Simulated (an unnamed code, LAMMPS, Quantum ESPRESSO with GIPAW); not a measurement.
# From 17O NMR to local structure in P2Si4Na4O15

The model is a phosphosilicate glass of 25 atoms, P2Si4Na4O15, relaxed by DFT. Its 17O parameters were calculated by GIPAW (PBE, shifts against liquid water), field gradients by PAW.

Simulated spectrum: 17O fast MAS, 18.8 T (108.6 MHz), central transition to second order, lines broadened by 8 ppm; rigid lattice, with dipolar and J couplings and satellite transitions left out.

δ (ppm), intensity and a bar:
```
    129.7       0.00 
    124.4       0.00 
    119.0       0.00 
    113.6       0.00 
    108.3       0.00 
    102.9       0.01 
     97.5       0.02 #
     92.2       0.06 ##
     86.8       0.18 #####
     81.4       0.44 #############
     76.1       0.69 #####################
     70.7       0.84 #########################
     70.3       0.85 #########################
     65.4       0.73 ######################
     60.0       0.61 ##################
     54.6       0.64 ###################
     49.3       0.76 #######################
     43.9       0.93 ############################
     39.0       1.00 ##############################
     38.5       1.00 ##############################
     33.2       0.80 ########################
     27.8       0.62 ###################
     22.4       0.56 #################
     17.1       0.42 #############
     11.7       0.27 ########
      6.3       0.20 ######
      1.0       0.14 ####
     -4.4       0.06 ##
     -9.8       0.03 #
    -15.1       0.02 #
    -20.5       0.01 
    -25.8       0.00 
    -31.2       0.00 
    -36.6       0.00 
    -41.9       0.00 
    -47.3       0.00 
    -52.7       0.00 
    -57.6       0.00
```

Well-separated maxima, weaker and overlapping ones left out (ppm: height): 70.3: 0.85, 39.0: 1.00.

```
line  δ_iso (ppm)  span on the shift scale (ppm)  |C_Q| (MHz)   η_Q
   1         94.4                           87.2         6.48  0.59
   2         88.8                           76.6         7.60  0.36
   3         88.4                           64.2         5.03  0.14
   4         85.7                           83.3         5.19  0.32
   5         85.3                           87.6         7.72  0.17
   6         82.4                           81.5         5.94  0.14
   7         77.6                           73.3         5.65  0.19
   8         70.0                           97.7         8.02  0.21
   9         58.2                           56.8         5.47  0.46
  10         49.9                           49.9         2.92  0.10
  11         48.5                           72.3         6.10  0.39
  12         47.7                           65.3         5.94  0.29
  13         43.2                           66.1         6.33  0.39
  14         41.9                           68.9         3.15  0.05
  15         36.8                           81.8         6.73  0.13
```

Q: Sort the O atoms by their surroundings.

In the model: bridging P-O-Si: lines 1, 2, 5, 8; non-bridging P-O: lines 3, 4, 6, 7; bridging Si-O-Si: lines 9, 11, 12, 13, 15; non-bridging Si-O: lines 10, 14. Some classes lie closer than the error of the calculation, or overlap, so these parameters alone don't settle every line.

```
atom       surroundings    further  mean bond (Å)  bridge angle (°)  δ_iso (ppm)
 O22    bridging P-O-Si  near 1 Na          1.668               125         94.4
 O13    bridging P-O-Si  near 1 Na          1.635               131         88.8
 O14   non-bridging P-O  near 2 Na          1.477                 -         88.4
 O25   non-bridging P-O  near 2 Na          1.524                 -         85.7
 O21    bridging P-O-Si  near 1 Na          1.639               142         85.3
 O11   non-bridging P-O  near 2 Na          1.543                 -         82.4
 O23   non-bridging P-O  near 2 Na          1.542                 -         77.6
 O17    bridging P-O-Si  near 1 Na          1.626               145         70.0
 O19   bridging Si-O-Si  near 1 Na          1.641               130         58.2
 O12  non-bridging Si-O  near 2 Na          1.570                 -         49.9
 O15   bridging Si-O-Si  near 1 Na          1.649               143         48.5
 O24   bridging Si-O-Si  near 1 Na          1.634               146         47.7
 O20   bridging Si-O-Si  near 1 Na          1.637               143         43.2
 O18  non-bridging Si-O  near 3 Na          1.560                 -         41.9
 O16   bridging Si-O-Si  near 1 Na          1.640               164         36.8
```

Non-bridging oxygens have smaller couplings than bridging ones (mean P_Q 4.7 against 6.8 MHz), as their bonds to the modifiers are more ionic. Over the 5 sites of class bridging Si-O-Si, δ_iso falls with the mean bridging angle, by 0.60 ppm for each degree (correlation -0.93; few points, so a rough guide). A cell this small, quenched at 20 K/ps, samples local units but gives no reliable shares of them. In tests on four oxide crystals this set-up gave field gradients 4 to 9 % above those of a second PAW code at oxygen, and 6 % below at Al in corundum. The k mesh (2×2×2, shifted) is coarse and was not converged for this cell. The reference line of 17O has a scatter of 5.0 ppm.

Measured cost of this study's runs, whether or not they are used above (PBE, Na4Si4P2O15, 25 atoms, k-mesh 2×2×2), on shared hosts:

| program | run | cutoff | hardware | wall time |
| --- | --- | --- | --- | --- |
| unnamed code | SCF and fields at the nuclei | 420 eV | 4 threads of Arm Neoverse V2 | 6.9 s |

Each time is that of one step. Some steps read the files of earlier runs, which need not all be listed here.

[Logs are printed without paths, hosts, clocks, repeated set-up lines and the standing remarks that a program may print on its own settings, such as how far it seeks lower states.]

[Hosts, paths, dates, database ids (printed as entryN), source tags and the programs' standing remarks are cut or masked in the printed files.]

[Where a shifted k mesh is named, it is that of the shielding runs; field gradients and relaxations by the unnamed code can have run on the unshifted mesh.]

[This study's Quantum ESPRESSO runs used a patched development version (8.0dev).]
